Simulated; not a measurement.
# Stack of 1T-ZnBr2 under alpha-Ga2Se3 ferroelectric layer, upper layer turned by 180° in a perpendicular field

What dipole does a perpendicular field induce in the stack of 1T-ZnBr2 under alpha-Ga2Se3 ferroelectric layer, upper layer turned by 180°, and does the gap follow? A positive field points along +c.

Main program and level: unnamed code; plane-wave DFT, PBE-D3(BJ), built-in PAW.

## (1) The structure

The cell holds 8 atoms: 2 Br, 1 Zn, 3 Se and 2 Ga. Cell: a = 3.577 Å, b = 3.577 Å, c = 56.047 Å, α = 90.0°, β = 90.0°, γ = 120.0°. Regions: layer 1: 1T-ZnBr2, 3 atoms (2 Br and 1 Zn); layer 2: alpha-Ga2Se3 ferroelectric layer, 5 atoms (3 Se and 2 Ga). Vacuum lies along c.

## (2) Relaxation

The starting cell is a guess, so the in-plane lattice and the atoms are relaxed first, with the slab cut off from its images along the normal.

The input, input.yaml:

```yaml
crystal:
  lattice:
    - [3.577297, 0.0, 0.0]
    - [-1.7886485, 3.0980300789, 0.0]
    - [0.0, 0.0, 56.0467812139]
  atoms:
    - { symbol: Br, position: [0.6666666667, 0.3333333333, 0.3880686728] }
    - { symbol: Zn, position: [0.0, 0.0, 0.4132853999] }
    - { symbol: Br, position: [0.3333333333, 0.6666666667, 0.4385021269] }
    - { symbol: Se, position: [0.3333333333, 0.6666666667, 0.4947051761] }
    - { symbol: Ga, position: [0.0, 0.0, 0.516820916] }
    - { symbol: Se, position: [0.0, 0.0, 0.5599991315] }
    - { symbol: Ga, position: [0.6666666667, 0.3333333333, 0.5896285299] }
    - { symbol: Se, position: [0.3333333333, 0.6666666667, 0.6119313272] }
  periodic: [true, true, false]
kpoints:
  mp_grid: { grid: [12, 12, 1] }
hamiltonian:
  xc: pbe
  dispersion: d3bj
scf:
  occupations: { method: fermi_dirac, width: 0.05 }
  convergence: { dr2_threshold: 1.0e-09 }
relax:
  f_tol: 0.004
  max_steps: 90
  cell: {}
output:
  write_potential: true
  write_density: true
  volumetric_format: npy
```

Launch:

```sh
> dft run input.yaml --threads 4 --pin off --max-ram 6144MiB --backend cpu --events-out ev --progress --plain --runs-dir out
```

Numbers of over 12 decimals in the logs are rounded to 6 here.

The program printed:

```text
Warning: relax.cell: scf.convergence.dr2_threshold = 1e-9 eV is looser than the 1.57369616256e-10 eV advised for a relaxation that steers and ends on the stress (1e-10 eV for each atom of the cell: 8, times the square of relax.cell.stress_2d_tol = 0.05 N/m over 22.5 Å (the atoms' height at the walk's start and 5 Å past either face), 2.218e-2 GPa, over a crystal's default 0.05). What an SCF threshold leaves in a stress goes as its square root, and in the free energy as the threshold itself, and one threshold admits the most on a small cell: [figures from the program's tests cut] Set scf.convergence.dr2_threshold to 1.57369616256e-10 eV or tighter. [rest of the remark cut]
Engine: dft, x86_64-unknown-linux-gnu
Pseudopotentials: kind: paw
Pseudopotential: Br, paw, valence charge 7, recommended cutoff 420 eV (normal), Br.paw
Pseudopotential: Zn, paw, valence charge 12, recommended cutoff 420 eV (normal), Zn.paw
Pseudopotential: Se, paw, valence charge 16, recommended cutoff 420 eV (normal), Se.paw
Pseudopotential: Ga, paw, valence charge 13, recommended cutoff 420 eV (normal), Ga.paw
Functional definition: PBE
  parameter kappa = 0.804
  parameter beta = 0.066725
  exchange = pbe_x(kappa = kappa, mu = beta*pi^2/3)
  correlation = pbe_c(beta = beta)
Crystal: 8 atoms, lattice volume = 621.143 Å³
Basis set: ecut = 420 eV, 11953 PW (Γ), exchange–correlation on 48×48×750 points (8 copies of the dense FFT grid, shifted against one another)
Bands: 60, of which v1, the nominal top of the filled ones, is band 50 counted from 1 (49 counted from 0)
Symmetry: 6 space group operations
Space group: P3m1 (ITA 156), of the structure as read, at distance tolerance 8.5e-5 Å
k-points: 19 of 144 (time reversal used)
Non-local potential: Br, projectors of the file, l = 0: 2, l = 1: 2, l = 2: 2
Non-local potential: Zn, projectors of the file, l = 0: 2, l = 1: 2, l = 2: 3, l = 3: 1
Non-local potential: Se, projectors of the file, l = 0: 2, l = 1: 2, l = 2: 3, l = 3: 1
Non-local potential: Ga, projectors of the file, l = 0: 2, l = 1: 2, l = 2: 3, l = 3: 1
PAW form: soft (Blöchl's): semilocal exchange-correlation on the pseudo side does not see the compensation charge
PAW one-centre angular grid: Br, 110 points (default); XC on 64 Gauss nodes
PAW one-centre angular grid: Zn, 590 points (default); XC on 64 Gauss nodes
PAW one-centre angular grid: Se, 590 points (default); XC on 64 Gauss nodes
PAW one-centre angular grid: Ga, 590 points (default); XC on 64 Gauss nodes
Initial density: superposition of atomic densities (neutral atoms: chi_scale 0, normalization atom), corrected by the library's trained network
Initial wavefunctions: pseudopotential atomic-orbital guess
Functional: x = pbe(κ = 0.804, μ = 0.219515), c = pbe(β = 0.066725)
SCF iter   1: F=—  HF=-32864.947719 eV  |F-HF|=—  |Δ(HF+E_count)|=         —  Δρ=1.66e-3  dr2=6.67e-1  ethr=1.77e-3  ⟨swp⟩=15.4  Hψ=6847  notcnv=0  defer=25
preconditioner: auto → Resta (q_TF=auto, 2.012 Å⁻¹)  ε∞=1.9  [insulator: Δε(μ)=0.874 eV  Ē_g=13.292 eV  σ=0.050 eV  W_gap=1.00  n_scr=34 (ndim 8)  ℏωp=12.5 eV  f_vac=0.713  D(μ)=0.00/eV (n_scr^D=0)  ε∞_Penn≈1.9  vacuum switching on, ρ_ref=1.3e-2 e/Å³]
SCF iter   2: F=—  HF=-32865.374127 eV  |F-HF|=—  |Δ(HF+E_count)|=   4.26e-1  Δρ=7.81e-3  dr2=2.56e1  ethr=6.67e-4  ⟨swp⟩=5.3  Hψ=1952  notcnv=0  defer=68  recentre
preconditioner: auto → LDOS  [metal: Δε(μ)=0.012 eV  Ē_g=13.014 eV  σ=0.050 eV  W_gap=0.06  n_scr=34 (ndim 8)  ℏωp=12.5 eV  f_vac=0.713  D(μ)=3.46/eV (n_scr^D=16)  β→1.0]
SCF iter   3: F=—  HF=-32864.920097 eV  |F-HF|=—  |Δ(HF+E_count)|=   4.54e-1  Δρ=9.96e-4  dr2=3.21e-1  ethr=6.67e-4  ⟨swp⟩=4.3  Hψ=1831  notcnv=0  defer=52
SCF iter   4: F=—  HF=-32864.899165 eV  |F-HF|=—  |Δ(HF+E_count)|=   2.09e-2  Δρ=8.95e-4  dr2=1.95e-1  ethr=3.21e-4  ⟨swp⟩=2.8  Hψ=1723  notcnv=0  defer=78
SCF iter   5: F=—  HF=-32864.887398 eV  |F-HF|=—  |Δ(HF+E_count)|=   1.18e-2  Δρ=4.17e-4  dr2=6.34e-2  ethr=1.95e-4  ⟨swp⟩=2.6  Hψ=1451  notcnv=0  defer=79
SCF iter   6: F=—  HF=-32864.881299 eV  |F-HF|=—  |Δ(HF+E_count)|=   6.10e-3  Δρ=3.26e-4  dr2=2.65e-2  ethr=6.34e-5  ⟨swp⟩=2.8  Hψ=1703  notcnv=0  defer=74
SCF iter   7: F=—  HF=-32864.879277 eV  |F-HF|=—  |Δ(HF+E_count)|=   2.02e-3  Δρ=1.74e-4  dr2=1.01e-2  ethr=2.65e-5  ⟨swp⟩=2.1  Hψ=1231  notcnv=0  defer=71
SCF iter   8: F=—  HF=-32864.877880 eV  |F-HF|=—  |Δ(HF+E_count)|=   1.40e-3  Δρ=1.01e-4  dr2=1.09e-3  ethr=1.01e-5  ⟨swp⟩=2.7  Hψ=1578  notcnv=0  defer=71
SCF iter   9: F=—  HF=-32864.877724 eV  |F-HF|=—  |Δ(HF+E_count)|=   1.56e-4  Δρ=7.45e-5  dr2=1.01e-4  ethr=1.09e-6  ⟨swp⟩=3.4  Hψ=1912  notcnv=0  defer=64
SCF iter  10: F=—  HF=-32864.877711 eV  |F-HF|=—  |Δ(HF+E_count)|=   1.30e-5  Δρ=2.85e-5  dr2=1.19e-5  ethr=1.01e-7  ⟨swp⟩=3.3  Hψ=2068  notcnv=0  defer=63
SCF iter  11: F=—  HF=-32864.877738 eV  |F-HF|=—  |Δ(HF+E_count)|=   2.66e-5  Δρ=8.46e-6  dr2=8.05e-7  ethr=1.19e-8  ⟨swp⟩=2.9  Hψ=1925  notcnv=0  defer=63
SCF iter  12: F=—  HF=-32864.877704 eV  |F-HF|=—  |Δ(HF+E_count)|=   3.32e-5  Δρ=4.13e-6  dr2=2.04e-7  ethr=8.05e-10  ⟨swp⟩=3.0  Hψ=2241  notcnv=0  defer=63
SCF iter  13: F=—  HF=-32864.877704 eV  |F-HF|=—  |Δ(HF+E_count)|=   5.05e-9  Δρ=1.88e-6  dr2=4.39e-8  ethr=2.04e-10  ⟨swp⟩=2.9  Hψ=1859  notcnv=0  defer=63
SCF iter  14: F=—  HF=-32864.877704 eV  |F-HF|=—  |Δ(HF+E_count)|=   1.58e-8  Δρ=5.98e-7  dr2=1.99e-9  ethr=4.39e-11  ⟨swp⟩=2.2  Hψ=1570  notcnv=0  defer=63
SCF iter  15: F=—  HF=-32864.877704 eV  |F-HF|=—  |Δ(HF+E_count)|=   6.62e-9  Δρ=2.93e-7  dr2=1.43e-9  ethr=1.00e-12  ⟨swp⟩=11.5  Hψ=9222  notcnv=0
SCF iter  16: F=-32864.877704 eV  HF=-32864.877704 eV  |F-HF|=2.27e-9  |Δ(HF+E_count)|=   2.18e-9  Δρ=1.24e-7  dr2=9.85e-11  ethr=1.00e-12  ⟨swp⟩=8.8  Hψ=7917  notcnv=0
SCF 1 converged in 16 iterations: F = -32864.877704 eV  dr2 = 9.85e-11
  greatest PAW one-centre occupation: 1.000 electrons in one spin orbital (limit 2), on the Se atom at site 7 (counted from 0), in its partial waves of l = 2
relax step   1: F+E_penalty+E_count = -32864.87770445 eV  Δ(F+E_penalty+E_count) = +0.000e0 eV  max|allowed force component| = 1.235e0 eV/Å  Δτ_max = 0.0000 Å  P = +15.342 N/m  Ω = 621.143 Å³  fix = [c, alpha, beta]  reactions: c +0.000 N/m  (16 SCF iters, accepted)
Crystal: 8 atoms, lattice volume = 657.883 Å³
Basis set: ecut = 420 eV, 12823 PW (Γ), exchange–correlation on 48×48×750 points (8 copies of the dense FFT grid, shifted against one another)
Initial density: handed on by an earlier stage of this run
Initial wavefunctions: those handed on with the density
[...]
Basis set: ecut = 420 eV, 13555 PW (Γ), exchange–correlation on 54×54×750 points (8 copies of the dense FFT grid, shifted against one another)
Initial wavefunctions: pseudopotential atomic-orbital guess (no wavefunctions were taken with the density)
iter 1 solved again at ethr=1.25e-6 eV; its pass at ethr=3.10e-3 eV (dr2=1.25e-3 eV) is discarded
SCF iter   1: F=—  HF=-32865.631224 eV  |F-HF|=—  |Δ(HF+E_count)|=         —  Δρ=6.10e-4  dr2=8.20e-5  ethr=1.25e-6  ⟨swp⟩=5.1  Hψ=10976  notcnv=0
preconditioner: auto → Resta (q_TF=auto, 1.977 Å⁻¹)  ε∞=1.8  [insulator: Δε(μ)=0.982 eV  Ē_g=12.913 eV  σ=0.050 eV  W_gap=1.00  n_scr=88 (ndim 8)  ℏωp=11.8 eV  f_vac=0.709  D(μ)=0.00/eV (n_scr^D=0)  ε∞_Penn≈1.8  vacuum switching on, ρ_ref=1.2e-2 e/Å³]
SCF iter   2: F=—  HF=-32865.662658 eV  |F-HF|=—  |Δ(HF+E_count)|=   3.14e-2  Δρ=3.10e-4  dr2=7.43e-5  ethr=8.20e-8  ⟨swp⟩=3.2  Hψ=2487  notcnv=0
SCF iter   3: F=—  HF=-32865.674186 eV  |F-HF|=—  |Δ(HF+E_count)|=   1.15e-2  Δρ=1.40e-4  dr2=2.91e-4  ethr=7.43e-8  ⟨swp⟩=3.1  Hψ=1732  notcnv=0  defer=1  recentre
SCF iter   4: F=—  HF=-32865.676846 eV  |F-HF|=—  |Δ(HF+E_count)|=   2.66e-3  Δρ=5.79e-5  dr2=2.02e-5  ethr=7.43e-8  ⟨swp⟩=2.2  Hψ=1376  notcnv=0  defer=1
SCF iter   5: F=—  HF=-32865.677530 eV  |F-HF|=—  |Δ(HF+E_count)|=   6.84e-4  Δρ=1.81e-5  dr2=7.92e-7  ethr=2.02e-8  ⟨swp⟩=2.3  Hψ=1604  notcnv=0  defer=2
SCF iter   6: F=—  HF=-32865.677598 eV  |F-HF|=—  |Δ(HF+E_count)|=   6.78e-5  Δρ=4.79e-6  dr2=1.31e-7  ethr=7.92e-10  ⟨swp⟩=2.8  Hψ=1972  notcnv=0  defer=4
SCF iter   7: F=—  HF=-32865.677606 eV  |F-HF|=—  |Δ(HF+E_count)|=   7.69e-6  Δρ=1.66e-6  dr2=2.37e-8  ethr=1.31e-10  ⟨swp⟩=2.6  Hψ=1926  notcnv=0  defer=5
SCF iter   8: F=—  HF=-32865.677607 eV  |F-HF|=—  |Δ(HF+E_count)|=   1.74e-6  Δρ=6.57e-7  dr2=3.96e-9  ethr=2.37e-11  ⟨swp⟩=3.0  Hψ=2148  notcnv=0  defer=5
iter 9 met the thresholds in force, and the SCF goes on: an eigenvalue changes by 2.10 meV, over its tolerance of 1.12 meV (output.eigenvalues, Limitations)
SCF iter   9: F=-32865.677607 eV  HF=-32865.677607 eV  |F-HF|=1.83e-8  |Δ(HF+E_count)|=   4.13e-8  Δρ=2.25e-7  dr2=4.91e-10  ethr=1.00e-12  ⟨swp⟩=22.8  Hψ=9985  notcnv=0
iter 10 met the thresholds in force, and the SCF goes on: an eigenvalue changes by 3.50 meV, over its tolerance of 1.05 meV (output.eigenvalues, Limitations)
SCF iter  10: F=-32865.677607 eV  HF=-32865.677607 eV  |F-HF|=3.78e-9  |Δ(HF+E_count)|=   1.47e-8  Δρ=9.45e-8  dr2=7.37e-11  ethr=1.00e-12  ⟨swp⟩=8.3  Hψ=7624  notcnv=0
Mixer restart at iter 10: flushing history
SCF iter  11: F=-32865.677607 eV  HF=-32865.677607 eV  |F-HF|=5.09e-10  |Δ(HF+E_count)|=   3.73e-9  Δρ=1.13e-7  dr2=4.61e-10  ethr=1.00e-12  ⟨swp⟩=8.5  Hψ=7699  notcnv=0
SCF 11 converged in 11 iterations: F = -32865.677607 eV  dr2 = 4.61e-10
relax step  11: F+E_penalty+E_count = -32865.67760745 eV  Δ(F+E_penalty+E_count) = -4.699e-3 eV  max|allowed force component| = 1.473e-3 eV/Å  Δτ_max = 0.0000 Å  P = +0.001 N/m  Ω = 691.432 Å³  fix = [c, alpha, beta]  reactions: c +0.000 N/m  stress off target by 1.45e-3 N/m on what of the cell is left free  SCF on the basis re-selected at this cell (its energy is not comparable with the rows above)  (11 SCF iters)
basis re-selected at this cell: Δ(F+E_penalty+E_count) = -4.699e-3 eV, ΔP = -0.002 N/m vs the last step (what re-selecting the basis moved, of the pressure what is left beyond the Pulay correction that the steps carried, after the strain that the cell walked since its last selection, with what the two solves' SCF thresholds leave and, on support functions, any second-order correction that the steps lacked; it is no measure of the basis error at this ecutwfc). The dense FFT grid was sized anew with the basis: this SCF ran on 27×27×375 points, the steps before it on 24×24×375, so part of this shift can come from that change (see relax.cell in the input reference). [rest of the remark cut]
WARN: The output density's exchange-correlation potential varies sharply where the density is thin. Do not read a vacuum level from v_tot or v_xc, or from such a field of the output density. On a cell that repeats whose density bears no net charge and no dipole along the vacuum's axis use v_es (v_loc + v_h of the components); under efield.dipole_correction with no amplitude use v_es + v_field, which holds any externa [...]
SCF converged after 11 iterations
an eigenvalue changed by more than its tolerance at an iteration that met the thresholds in force, so the SCF went on 2 times, its first undamped step at iteration 10: the last check found none over its tolerance
Free energy (F): -32865.677607 eV
Harris-Foulkes:  -32865.677607 eV  (|F-HF|=5.09e-10)
Internal energy: -32865.677604 eV  (E = F + TS)
E sigma→0 (E₀):  -32865.677606 eV
Entropy (-TS):   -0.000003 eV (-0.000 meV/atom)
Fermi energy:    -4.834099 eV
--- Per-component energies (eV) ---
  E_band       = -2568.293697
  E_kinetic    = 983.554611
  E_local      = -680836.171368  (includes V_loc(G=0)·N_el)
  E_nonlocal   = -174.813009
  E_hartree    = 339363.191918
  E_xc         = -1113.759059
  E_vxc        = -665.640746  (∫ρ·V_xc dr)
  E_paw        = -16042.061311  (= ΣΔE_a)
  E_vpaw       = -601.595494  (= ΣTr[D̂ρ^β])
  E_aug_tail   = -0.002374  (compensation charges beyond the density's cutoff)
  E_ewald      = 324956.447367
  E_disp       = -2.064377  (pairwise vdW)
  E_smearing   = -0.000003  (= −TS)
  E_closure    = -0.000000  (closes the sum)
  Σ components = -32865.677607   (vs F -32865.677607, Δ=0.00e0)
--- Forces (eV/Å), atoms counted from 1 ---
  atom   1  Br     0.00000000    -0.00000000     0.00122868
  atom   2  Zn    -0.00000000     0.00000000    -0.00002757
  atom   3  Br    -0.00000000     0.00000000    -0.00122653
  atom   4  Se    -0.00000000     0.00000000     0.00015641
  atom   5  Ga     0.00000000    -0.00000000     0.00136231
  atom   6  Se    -0.00000000     0.00000000     0.00038203
  atom   7  Ga     0.00000000    -0.00000000    -0.00040445
  atom   8  Se     0.00000000    -0.00000000    -0.00147371
  max |Σ_I F_I| component: 2.84e-6 eV/Å
--- 2D stress c σ (N/m, compression-positive) ---
        0.001451       0.000000      -0.000000
        0.000000       0.001451      -0.000000
       -0.000000      -0.000000       0.000000
  P = ½ c Tr σ = 0.0015 N/m
--- Band table (eV; the first three rows and the last of 19) ---
  k-point 0: bands = [... 46 lower, -5.7117, -5.7117, -5.5743, -5.5743, -4.3921, -3.8927, -3.2808, -2.0998, ... 6 higher]
  k-point 1: bands = [... 46 lower, -6.3599, -6.0195, -5.8046, -5.4188, -3.9816, -3.6038, -2.8715, -1.7754, ... 6 higher]
  k-point 2: bands = [... 46 lower, -6.7385, -6.4551, -6.3339, -5.3788, -3.4723, -3.2356, -2.5942, -1.6487, ... 6 higher]
  k-point 18: bands = [... 46 lower, -8.1985, -7.7768, -7.4744, -5.9654, -3.4741, -3.3636, -2.8969, -1.3375, ... 6 higher]
  the weakly bound empty levels are not read free of the cell's end (no_gap_told)
--- Relaxed structure (10 steps of the walk, 8 accepted, 1 SCFs on fresh bases) ---
  F+E_penalty+E_count = -32865.67760745 eV   max|allowed force component| = 1.473e-3 eV/Å   (the final SCF, on the basis selected at the relaxed cell)
  cell:  # Å, volume = 691.4316 Å³
    - [3.774279, 0.0, 0]
    - [-1.887139, 3.268621, 0]
    - [0, 0, 56.0467812139]
  atoms:
    - { symbol: Br, position: [0.666667, 0.333333, 0.380109] }
    - { symbol: Zn, position: [-3.02383597187321e-17, -2.255140518769832e-17, 0.406539] }
    - { symbol: Br, position: [0.333333, 0.666667, 0.432934] }
    - { symbol: Se, position: [0.333333, 0.666667, 0.501177] }
    - { symbol: Ga, position: [-9.708916263501668e-18, -2.255140518769849e-17, 0.521877] }
    - { symbol: Se, position: [-1.2164356333863311e-17, -2.255140518769849e-17, 0.563644] }
    - { symbol: Ga, position: [0.666667, 0.333333, 0.592091] }
    - { symbol: Se, position: [0.333333, 0.666667, 0.614571] }
```

The job ended after 8.6 min (4 threads of Intel Xeon at 2.50GHz (Skylake/Cascade Lake), shared host; peak memory 1.6 GiB; 32 min of CPU time).

The steps of the relaxation:

| step | energy less that of the first step (eV) | largest force component (eV/Å) | volume (Å³) |
| --- | --- | --- | --- |
| 1 | 0.0000 | 1.2346 | 621.14 |
| 2 | -0.6406 | 0.2857 | 657.88 |
| 3 | -0.7670 | 0.2017 | 677.41 |
| 4 | -0.6988 | 1.0876 | 694.42 |
| 5 | -0.7912 | 0.1260 | 693.03 |
| 6 | -0.7941 | 0.0896 | 692.41 |
| 7 | -0.7938 | 0.1507 | 691.69 |
| 8 | -0.7950 | 0.0085 | 691.64 |
| 9 | -0.7952 | 0.0062 | 691.56 |
| 10 | -0.7952 | 0.0014 | 691.43 |
| 11* | -0.7999 | 0.0015 | 691.43 |

Relaxation steps marked * repeat the geometry before them on a plane-wave basis chosen anew for their cell, so energy and pressure can jump there. Relaxation steps 4, 7 were tried and not accepted.

The run keeps the 6 symmetry operations that it works with, so distortions that break them were not tested.

```
cell as run  before  after  change
      a (Å)   3.577  3.774  +5.5 %
      b (Å)   3.577  3.774  +5.5 %
```

The atoms that moved most (Å, along periodic axes as changes of fractional coordinates times the final cell, across vacuum about the mean position):

```
atom     dx     dy      dz  length
 Br1  0.000  0.000  -0.446   0.446
 Zn2  0.000  0.000  -0.378   0.378
 Se4  0.000  0.000   0.363   0.363
 Br3  0.000  0.000  -0.312   0.312
 Ga5  0.000  0.000   0.283   0.283
 Se6  0.000  0.000   0.204   0.204
 Se8  0.000  0.000   0.148   0.148
 Ga7  0.000  0.000   0.138   0.138
```

The lattice constant a goes from 3.577 to 3.774 Å.

(Continued in part 2 of 3.)

[Logs are printed without paths, hosts, clocks, repeated set-up lines and the standing remarks that a program may print on its own settings, such as how far it seeks lower states.]

[Hosts, paths, dates, database ids (printed as entryN), source tags and the programs' standing remarks are cut or masked in the printed files.]

[Maps of the electrostatic potential energy from the program leave out the sawtooth potential of an applied field or a dipole correction, so their vacuum need not be flat; planar profiles and work functions include it.]
